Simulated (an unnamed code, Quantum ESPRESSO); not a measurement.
# Charging honeycomb AlAs, 1 layer, part 2 of 4

How does the Fermi level of honeycomb AlAs, 1 layer move as charge is added against a counter-electrode?

Quantum ESPRESSO 7.5; plane-wave DFT, PBE, GBRV ultrasoft pseudopotentials; geometry by the unnamed code with PAW datasets.

So far: Starting point; Geometry from the unnamed code.

## (3) SCF with pw.x: charge -0.043 e

ESM with bc3 puts vacuum below and a metal electrode at the cell's upper end, z = c/2, which holds the counter charge and sets the zero of potential. tot_charge counts missing electrons, so a negative value adds electrons. The energies and forces that the log prints for charged cells are not used here.

Level of this step: plane-wave DFT, PBE, GBRV ultrasoft pseudopotentials (Quantum ESPRESSO 7.5).

File q0.in:

```
&control
  prefix = 'q0'
  outdir = './out'
  pseudo_dir = './pseudo'
  calculation = 'scf'
  tprnfor = .true.
/
&system
  ibrav = 0
  nat = 2
  ntyp = 2
  ecutwfc = 40
  ecutrho = 200
  occupations = 'smearing'
  smearing = 'fd'
  degauss = 0.004
  assume_isolated = 'esm'
  esm_bc = 'bc3'
  tot_charge = -0.043
/
&electrons
  conv_thr = 1e-08
  mixing_beta = 0.4
  electron_maxstep = 120
  mixing_mode = 'local-TF'
/
ATOMIC_SPECIES
  As  74.9216  as_pbe_v1.uspp.F.UPF
  Al  26.9815  al_pbe_v1.uspp.F.UPF
CELL_PARAMETERS angstrom
  4.05704769059005 0.00000000000000 -0.00000000000000
  -2.02852384529502 3.51350636441597 -0.00000000000000
  -0.00000000000000 -0.00000000000000 16.50000000000000
ATOMIC_POSITIONS crystal
  As  0.666666666667 0.333333333333 0.168323360920
  Al  0.333333333333 0.666666666667 0.195313002716
K_POINTS automatic
  24 24 1 0 0 0
```

On the command line:

```
OMP_NUM_THREADS=1 mpirun -n 4 pw.x -nk 4 -in q0.in > q0.out
```

The log of the run:

```text
Program PWSCF v.7.5 starts
[citation notice left out]

     Parallel version (MPI & OpenMP), running on       4 processor cores
     Number of MPI processes:                 4
     Threads/MPI process:                     1

     MPI processes distributed on     1 nodes
[...]
Current dimensions of program PWSCF are:
     Max number of different atomic species (ntypx) = 10
     Max number of k-points (npk) =  40000
     Max angular momentum in pseudopotentials (lmaxx) =  4
     Message from routine setup:
     using ibrav=0 with symmetry is DISCOURAGED, use correct ibrav instead

     K-points division:     npool     =       4
     Subspace diagonalization in iterative solution of the eigenvalue problem:
     a serial algorithm will be used

     G-vector sticks info
     --------------------
     sticks:   dense  smooth     PW     G-vecs:    dense   smooth      PW
     Sum         817     649    199                75873    54245    8751

     Using Slab Decomposition

     bravais-lattice index     =            0
     lattice parameter (alat)  =       7.6667  a.u.
     unit-cell volume          =    1587.1991 (a.u.)^3
     number of atoms/cell      =            2
     number of atomic types    =            2
     number of electrons       =         8.04
     number of Kohn-Sham states=            8
     kinetic-energy cutoff     =      40.0000  Ry
     charge density cutoff     =     200.0000  Ry
     scf convergence threshold =      1.0E-08
     mixing beta               =       0.4000
     number of iterations used =            8  local-TF  mixing
     Exchange-correlation= SLA  PW   PBE  PBE
                           (   1   4   3   4   0   0   0)

     Effective Screening Medium Method
     =================================
     Boundary Conditions: Vacuum-Slab-Metal
     total charge in unit cell        =  -0.0430
     grid points for fit at edges     =        4

     celldm(1)=   7.666709  celldm(2)=   0.000000  celldm(3)=   0.000000
     celldm(4)=   0.000000  celldm(5)=   0.000000  celldm(6)=   0.000000

     crystal axes: (cart. coord. in units of alat)
               a(1) = (   1.000000   0.000000  -0.000000 )
               a(2) = (  -0.500000   0.866025  -0.000000 )
               a(3) = (  -0.000000  -0.000000   4.066997 )

     reciprocal axes: (cart. coord. in units 2 pi/alat)
               b(1) = (  1.000000  0.577350  0.000000 )
               b(2) = (  0.000000  1.154701  0.000000 )
               b(3) = (  0.000000  0.000000  0.245882 )

     PseudoPot. # 1 for As read from file:
     ./pseudo/as_pbe_v1.uspp.F.UPF
     Pseudo is Ultrasoft + core correction, Zval =  5.0
     Generated by new atomic code, or converted to UPF format
     Using radial grid of  875 points,  6 beta functions with:
                l(1) =   0
                l(2) =   0
                l(3) =   1
                l(4) =   1
                l(5) =   2
                l(6) =   2
     Q(r) pseudized with  8 coefficients,  rinner =    1.300   1.300   1.300
                                                       1.300   1.300

     PseudoPot. # 2 for Al read from file:
     ./pseudo/al_pbe_v1.uspp.F.UPF
     Pseudo is Ultrasoft + core correction, Zval =  3.0
     Generated by new atomic code, or converted to UPF format
     Using radial grid of  893 points,  3 beta functions with:
                l(1) =   0
                l(2) =   1
                l(3) =   2
     Q(r) pseudized with  8 coefficients,  rinner =    0.900   0.900   0.900
                                                       0.900   0.900

     atomic species   valence    mass     pseudopotential
     As                5.00    74.92160     As( 1.00)
     Al                3.00    26.98150     Al( 1.00)

      6 Sym. Ops. (no inversion) found

   Cartesian axes

     site n.     atom                  positions (alat units)
         1        As     tau(   1) = (   0.5000000   0.2886751   0.6845706  )
         2        Al     tau(   2) = (  -0.0000000   0.5773503   0.7943374  )

     number of k points=    61  Fermi-Dirac smearing, width (Ry)=  0.0040
                       cart. coord. in units 2pi/alat
        k(    1) = (   0.0000000   0.0000000   0.0000000), wk =   0.0034722
        k(    2) = (   0.0000000   0.0481125   0.0000000), wk =   0.0208333
        k(    3) = (   0.0000000   0.0962250   0.0000000), wk =   0.0208333
        k(    4) = (   0.0000000   0.1443376   0.0000000), wk =   0.0208333
        k(    5) = (   0.0000000   0.1924501   0.0000000), wk =   0.0208333
        k(    6) = (   0.0000000   0.2405626   0.0000000), wk =   0.0208333
        k(    7) = (   0.0000000   0.2886751   0.0000000), wk =   0.0208333
        k(    8) = (   0.0000000   0.3367877   0.0000000), wk =   0.0208333
        k(    9) = (   0.0000000   0.3849002   0.0000000), wk =   0.0208333
        k(   10) = (   0.0000000   0.4330127   0.0000000), wk =   0.0208333
[...]
k(   61) = (   0.3333333   0.5773503   0.0000000), wk =   0.0069444

     Dense  grid:    75873 G-vectors     FFT dimensions: (  36,  36, 144)

     Smooth grid:    54245 G-vectors     FFT dimensions: (  32,  32, 125)

     Initial potential from superposition of free atoms

     starting charge       7.9973, renormalised to       8.0430

     negative rho (up, down):  1.528E-04 0.000E+00
     Starting wfcs are    8 randomized atomic wfcs

     Self-consistent Calculation

     iteration #  1     ecut=    40.00 Ry     beta= 0.40
     Davidson diagonalization with overlap
     ethr =  1.00E-02,  avg # of iterations =  6.6

     negative rho (up, down):  6.056E-05 0.000E+00

     total energy              =     -46.93746446 Ry
     estimated scf accuracy    <       0.08448283 Ry

     iteration #  2     ecut=    40.00 Ry     beta= 0.40
[...]
negative rho (up, down):  2.810E-06 0.000E+00

[...]
total energy              =     -46.96446787 Ry
     estimated scf accuracy    <       0.03703902 Ry

     iteration #  3     ecut=    40.00 Ry     beta= 0.40
[...]
c_bands:  1 eigenvalues not converged
     c_bands:  1 eigenvalues not converged
     c_bands:  1 eigenvalues not converged
     c_bands:  1 eigenvalues not converged
[...]
negative rho (up, down):  7.420E-08 0.000E+00

[...]
c_bands:  1 eigenvalues not converged
     c_bands:  1 eigenvalues not converged
     c_bands:  1 eigenvalues not converged
     c_bands:  1 eigenvalues not converged
[...]
negative rho (up, down):  1.356E-05 0.000E+00

[...]
total energy              =     -46.98363839 Ry
     estimated scf accuracy    <       0.00029321 Ry

     iteration #  9     ecut=    40.00 Ry     beta= 0.40
[...]
c_bands:  1 eigenvalues not converged
     c_bands:  1 eigenvalues not converged
     c_bands:  2 eigenvalues not converged
     c_bands:  1 eigenvalues not converged
     c_bands:  1 eigenvalues not converged
     c_bands:  1 eigenvalues not converged
     c_bands:  1 eigenvalues not converged
     c_bands:  1 eigenvalues not converged
[...]
negative rho (up, down):  6.969E-04 0.000E+00

[...]
total energy              =     -46.98347368 Ry
     estimated scf accuracy    <       0.00022448 Ry

     iteration # 10     ecut=    40.00 Ry     beta= 0.40
[...]
c_bands:  1 eigenvalues not converged
     c_bands:  1 eigenvalues not converged
     c_bands:  1 eigenvalues not converged
     c_bands:  2 eigenvalues not converged
     c_bands:  1 eigenvalues not converged
     c_bands:  1 eigenvalues not converged
     c_bands:  1 eigenvalues not converged
     c_bands:  1 eigenvalues not converged
     c_bands:  2 eigenvalues not converged
     c_bands:  1 eigenvalues not converged
[...]
negative rho (up, down):  6.556E-04 0.000E+00

[...]
total energy              =     -46.98385718 Ry
     estimated scf accuracy    <       0.00021070 Ry

     iteration # 11     ecut=    40.00 Ry     beta= 0.40
[...]
c_bands:  1 eigenvalues not converged
     c_bands:  1 eigenvalues not converged
     c_bands:  1 eigenvalues not converged
     c_bands:  1 eigenvalues not converged
     c_bands:  1 eigenvalues not converged
     c_bands:  2 eigenvalues not converged
     c_bands:  1 eigenvalues not converged
[...]
negative rho (up, down):  7.861E-04 0.000E+00

[...]
total energy              =     -46.98382967 Ry
     estimated scf accuracy    <       0.00004297 Ry

     iteration # 12     ecut=    40.00 Ry     beta= 0.40
[...]
c_bands:  1 eigenvalues not converged
     c_bands:  1 eigenvalues not converged
     c_bands:  1 eigenvalues not converged
     c_bands:  1 eigenvalues not converged
[...]
negative rho (up, down):  4.571E-04 0.000E+00

[...]
total energy              =     -46.98387785 Ry
     estimated scf accuracy    <       0.00003449 Ry

     iteration # 13     ecut=    40.00 Ry     beta= 0.40
[...]
c_bands:  1 eigenvalues not converged
     c_bands:  1 eigenvalues not converged
     c_bands:  1 eigenvalues not converged
[...]
negative rho (up, down):  2.454E-04 0.000E+00

[...]
total energy              =     -46.98381032 Ry
     estimated scf accuracy    <       0.00000275 Ry

     iteration # 14     ecut=    40.00 Ry     beta= 0.40
[...]
c_bands:  1 eigenvalues not converged
[...]
negative rho (up, down):  1.189E-04 0.000E+00

[...]
total energy              =     -46.98380009 Ry
     estimated scf accuracy    <       0.00000367 Ry

     iteration # 15     ecut=    40.00 Ry     beta= 0.40
[...]
c_bands:  1 eigenvalues not converged
[...]
negative rho (up, down):  1.342E-04 0.000E+00

[...]
total energy              =     -46.98379178 Ry
     estimated scf accuracy    <       0.00000119 Ry

     iteration # 16     ecut=    40.00 Ry     beta= 0.40
[...]
c_bands:  1 eigenvalues not converged
[...]
negative rho (up, down):  2.205E-04 0.000E+00

[...]
total energy              =     -46.98377010 Ry
     estimated scf accuracy    <       0.00000050 Ry

     iteration # 17     ecut=    40.00 Ry     beta= 0.40
[...]
c_bands:  1 eigenvalues not converged
[...]
negative rho (up, down):  2.163E-04 0.000E+00

[...]
total energy              =     -46.98377149 Ry
     estimated scf accuracy    <       0.00000028 Ry

     iteration # 18     ecut=    40.00 Ry     beta= 0.40
[...]
negative rho (up, down):  2.125E-04 0.000E+00

[...]
total energy              =     -46.98376798 Ry
     estimated scf accuracy    <       0.00000002 Ry

     iteration # 19     ecut=    40.00 Ry     beta= 0.40
[...]
c_bands:  1 eigenvalues not converged
     c_bands:  1 eigenvalues not converged
[...]
negative rho (up, down):  2.126E-04 0.000E+00

[...]
total energy              =     -46.98376609 Ry
     estimated scf accuracy    <       0.00000011 Ry

     iteration # 20     ecut=    40.00 Ry     beta= 0.40
[...]
c_bands:  1 eigenvalues not converged
[...]
negative rho (up, down):  2.158E-04 0.000E+00

[...]
total energy              =     -46.98376627 Ry
     estimated scf accuracy    <       0.00000003 Ry

     iteration # 21     ecut=    40.00 Ry     beta= 0.40
[...]
negative rho (up, down):  2.178E-04 0.000E+00

[...]
End of self-consistent calculation

          k = 0.0000 0.0000 0.0000 (  6837 PWs)   bands (ev):

   -13.7960  -5.0280  -3.4923  -3.4923  -1.2696   0.2940   1.7908   1.7910

          k = 0.0000 0.0481 0.0000 (  6799 PWs)   bands (ev):

   -13.7821  -5.0196  -3.6543  -3.5185  -1.1318   0.3306   1.7568   1.8531

          k = 0.0000 0.0962 0.0000 (  6811 PWs)   bands (ev):

   -13.7408  -5.0060  -4.0279  -3.5928  -0.8351   0.4365   1.6848   2.0354

          k = 0.0000 0.1443 0.0000 (  6807 PWs)   bands (ev):

   -13.6731  -5.0580  -4.4048  -3.7039  -0.5491   0.5665   1.6653   2.3251

          k = 0.0000 0.1925 0.0000 (  6793 PWs)   bands (ev):

   -13.5810  -5.3574  -4.5326  -3.8378  -0.3549   0.6185   1.7905   2.7044

          k = 0.0000 0.2406 0.0000 (  6765 PWs)   bands (ev):

   -13.4673  -5.8258  -4.4572  -3.9810  -0.2700   0.5827   1.9179   2.4253

[...]
the Fermi energy is    -1.0389 ev

!    total energy              =     -46.98376538 Ry
     estimated scf accuracy    <          6.0E-09 Ry
     smearing contrib. (-TS)   =      -0.00036662 Ry
     internal energy E=F+TS    =     -46.98339876 Ry

     The total energy is F=E-TS. E is the sum of the following terms:
     one-electron contribution =    -291.53686814 Ry
     hartree contribution      =     147.17717009 Ry
     xc contribution           =     -35.77698976 Ry
     ewald contribution        =     133.15328906 Ry

     convergence has been achieved in  21 iterations

     negative rho (up, down):  2.178E-04 0.000E+00

     Forces acting on atoms (cartesian axes, Ry/au):

     atom    1 type  1   force =     0.00000000    0.00000000    0.00129660
     atom    2 type  2   force =     0.00000000    0.00000000   -0.00078262

     Total force =     0.001514     Total SCF correction =     0.000171
     SCF correction compared to forces is large: reduce conv_thr to get better values

[...]
=------------------------------------------------------------------------------=
   JOB DONE.
=------------------------------------------------------------------------------=
[...]
```

This step gave:

- Fermi energy: -1.039 eV
- vacuum line at the lower end of the cell, over the Fermi level: 3.705 eV
- slope of the potential above: -0.5403 eV/Å
- vacuum line at the upper end of the cell, over the Fermi level: 1.042 eV

Electrostatic potential energy of an electron; zero at the Fermi level. The potential energy, planar mean by z:

| z (Å) | potential energy, planar mean (eV) |
| --- | --- |
| -8.0 | 3.70 |
| -7.5 | 3.70 |
| -7.0 | 3.70 |
| -6.5 | 3.70 |
| -6.0 | 3.70 |
| -5.5 | 3.70 |
| -5.0 | 3.70 |
| -4.5 | 3.70 |
| -4.0 | 3.70 |
| -3.5 | 3.70 |
| -3.0 | 3.70 |
| -2.5 | 3.70 |
| -2.0 | 3.70 |
| -1.5 | 3.70 |
| -1.0 | 3.70 |
| -0.5 | 3.69 |
| 0.0 | 3.68 |
| 0.5 | 3.62 |
| 1.0 | 3.37 |
| 1.5 | 2.41 |
| 2.0 | -1.11 |
| 2.5 | 9.83 |
| 3.0 | 7.70 |
| 3.5 | -8.26 |
| 4.0 | -1.31 |
| 4.5 | 1.57 |
| 5.0 | 2.34 |
| 5.5 | 2.39 |
| 6.0 | 2.22 |
| 6.5 | 1.98 |
| 7.0 | 1.72 |
| 7.5 | 1.45 |
| 8.0 | 1.18 |

The run needed 21 iterations to bring the estimated error under 1e-08 Ry.

Inside the slab this potential holds the local part of the pseudopotentials, which can be repulsive at the nuclei; only its value in the vacuum has a meaning of its own.

Gauss's law asks for a slope of 180.95 q/A = -0.546 eV/Å in the gap; the run gives -0.540.

## (4) Ground state: charge -0.0215 e

The charge is stepped; where the run before has converged, its density is the start.

q1.in is the input of step 3 with these lines changed:

```diff
@@ -1,3 +1,3 @@
 &control
-  prefix = 'q0'
+  prefix = 'q1'
   outdir = './out'
@@ -18,3 +18,3 @@
   esm_bc = 'bc3'
-  tot_charge = -0.043
+  tot_charge = -0.0215
 /
@@ -25,2 +25,3 @@
   mixing_mode = 'local-TF'
+  startingpot = 'file'
 /
```

On the command line:

```
cp -r out/q0.save out/q1.save
OMP_NUM_THREADS=1 mpirun -n 4 pw.x -nk 4 -in q1.in > q1.out
```

The log of the run:

```text
[banner, memory and clock lines left out]
Program PWSCF v.7.5 starts
[...]
Message from routine setup:
[...]
number of electrons       =         8.02
     number of Kohn-Sham states=            8
     kinetic-energy cutoff     =      40.0000  Ry
     charge density cutoff     =     200.0000  Ry
[...]
number of k points=    61  Fermi-Dirac smearing, width (Ry)=  0.0040
[...]
Dense  grid:    75873 G-vectors     FFT dimensions: (  36,  36, 144)
[...]
The initial density is read from file :
[...]
negative rho (up, down):  2.172E-04 0.000E+00
     Starting wfcs are    8 randomized atomic wfcs
[...]
negative rho (up, down):  2.731E-04 0.000E+00
[...]
estimated scf accuracy    <       0.00423410 Ry
[...]
negative rho (up, down):  5.981E-04 0.000E+00
[...]
estimated scf accuracy    <       0.00211946 Ry
[...]
negative rho (up, down):  4.461E-04 0.000E+00
[...]
estimated scf accuracy    <       0.00011608 Ry
[...]
negative rho (up, down):  3.394E-04 0.000E+00
[...]
estimated scf accuracy    <       0.00019216 Ry
[...]
negative rho (up, down):  1.120E-04 0.000E+00
[...]
estimated scf accuracy    <       0.00012757 Ry
[...]
negative rho (up, down):  1.473E-05 0.000E+00
[...]
estimated scf accuracy    <       0.00007417 Ry
[...]
negative rho (up, down):  2.429E-05 0.000E+00
[...]
estimated scf accuracy    <       0.00000727 Ry
[...]
negative rho (up, down):  6.203E-05 0.000E+00
[...]
estimated scf accuracy    <       0.00003930 Ry
[...]
negative rho (up, down):  1.023E-04 0.000E+00
[...]
estimated scf accuracy    <       0.00000094 Ry
[...]
negative rho (up, down):  1.319E-04 0.000E+00
[...]
estimated scf accuracy    <       0.00000087 Ry
[...]
negative rho (up, down):  2.257E-04 0.000E+00
[...]
estimated scf accuracy    <       0.00000012 Ry
[...]
negative rho (up, down):  2.301E-04 0.000E+00
[...]
estimated scf accuracy    <       0.00000003 Ry
[...]
negative rho (up, down):  2.306E-04 0.000E+00
[...]
the Fermi energy is    -2.0000 ev
!    total energy              =     -46.98131325 Ry
     estimated scf accuracy    <          7.8E-09 Ry
     smearing contrib. (-TS)   =      -0.00016986 Ry
     internal energy E=F+TS    =     -46.98114339 Ry
[...]
one-electron contribution =    -291.00148000 Ry
     hartree contribution      =     146.63616585 Ry
     xc contribution           =     -35.76911830 Ry
     ewald contribution        =     133.15328906 Ry
     convergence has been achieved in  13 iterations
     negative rho (up, down):  2.306E-04 0.000E+00
[...]
Total force =     0.000907     Total SCF correction =     0.000037
[...]
```

This step gave:

| Item | Value |
| --- | --- |
| Fermi energy | -2 eV |
| vacuum line at the lower end of the cell, over the Fermi level | 3.748 eV |
| slope of the potential above | -0.2698 eV/Å |
| vacuum line at the upper end of the cell, over the Fermi level | 2.001 eV |

The electrode's potential over the Fermi level goes from 1.042 to 2.001 eV, the far face's from 3.705 to 3.748 eV.

[end of part 2 of 4]

[Logs are printed without paths, hosts, clocks, repeated set-up lines and the standing remarks that a program may print on its own settings, such as how far it seeks lower states.]

[Hosts, paths, dates, database ids (printed as entryN), source tags and the programs' standing remarks are cut or masked in the printed files.]

[Maps of the electrostatic potential energy from the unnamed code leave out the sawtooth potential of an applied field or a dipole correction, so their vacuum need not be flat; planar profiles and work functions include it.]
